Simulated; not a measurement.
Entries from a set of simulations; values are calculated unless marked as measured.

```cif
data_ti2nf2
_symmetry_space_group_name_H-M 'P 1'
_symmetry_Int_Tables_number 1
_cell_length_a 3.0153
_cell_length_b 3.0153
_cell_length_c 33.2000
_cell_angle_alpha 90.000
_cell_angle_beta 90.000
_cell_angle_gamma 120.000
_cell_volume 261.42
loop_
_atom_site_label
_atom_site_type_symbol
_atom_site_fract_x
_atom_site_fract_y
_atom_site_fract_z
_atom_site_occupancy
N1 N 0.00000 0.00000 0.30120 1
Ti2 Ti 0.33333 0.66667 0.33327 1
Ti3 Ti 0.66667 0.33333 0.26914 1
F4 F 0.66667 0.33333 0.37052 1
F5 F 0.33333 0.66667 0.23189 1
_calc_subject 'Ti2NF2 monolayer: from the cell to its phonons'
_calc_method 'DFT PBEsol, scalar-relativistic, plane waves, PAW'
_calc_program 'unnamed code'
_calc_settings_of_one_run 'cutoff 420 eV, 20×20×1 k-mesh, 4×4×1 q-mesh, Methfessel-Paxton occupations, smearing width 0.15 eV'
_calc_cost '2 runs, 19 min in all on 8 threads of Arm Neoverse V2, shared host (the runs of this entry)'
_calc_notes 'This run has no spin polarisation, although Ti can carry a moment. Values taken over the cell’s volume include its vacuum. The program’s warnings: symmetry narrowed by fft grid. With no gap, or one that is small against the smearing, the frequencies hang on the k mesh and the smearing, most of all near Kohn anomalies. The phonon runs are without spin polarisation, although the cell has an odd electron count. In a sheet or slab the interpolated bending branch near Γ is rough, since the rotational sum rule isn’t imposed. The starting cell was built on a prototype and not taken from a measurement. These are harmonic frequencies at zero temperature: anharmonic shifts, linewidths and thermal expansion are left out.'
_calc_space_group_within_0p01_a 'P-3m1'
_calc_area_per_atom '1.57 Å²'
_calc_electronic_character 'no gap on this mesh'
_calc_highest_optical_mode_at_the_zone_centre_no_lo_to_term '693 cm⁻¹'
_calc_lowest_optical_zone_centre_mode '203 cm⁻¹'
_calc_lowest_mode_on_the_q_mesh_acoustic_modes_at_gamma_apart '108 cm⁻¹'
_calc_highest_frequency_on_the_path_or_at_a_solved_wavevector '697 cm⁻¹'
_calc_zero_point_energy_per_atom '64.8 meV'
_calc_heat_capacity_at_300_k '19.5 J/(mol atoms K)'
_calc_vibrational_entropy_at_300_k '18.4 J/(mol atoms K)'
_calc_imaginary_modes_on_the_4x4x1_q_mesh 'none'
```

[Logs are printed without paths, hosts, clocks, repeated set-up lines and the standing remarks that a program may print on its own settings, such as how far it seeks lower states.]

[Hosts, paths, dates, database ids (printed as entryN), source tags and the programs' standing remarks are cut or masked in the printed files.]
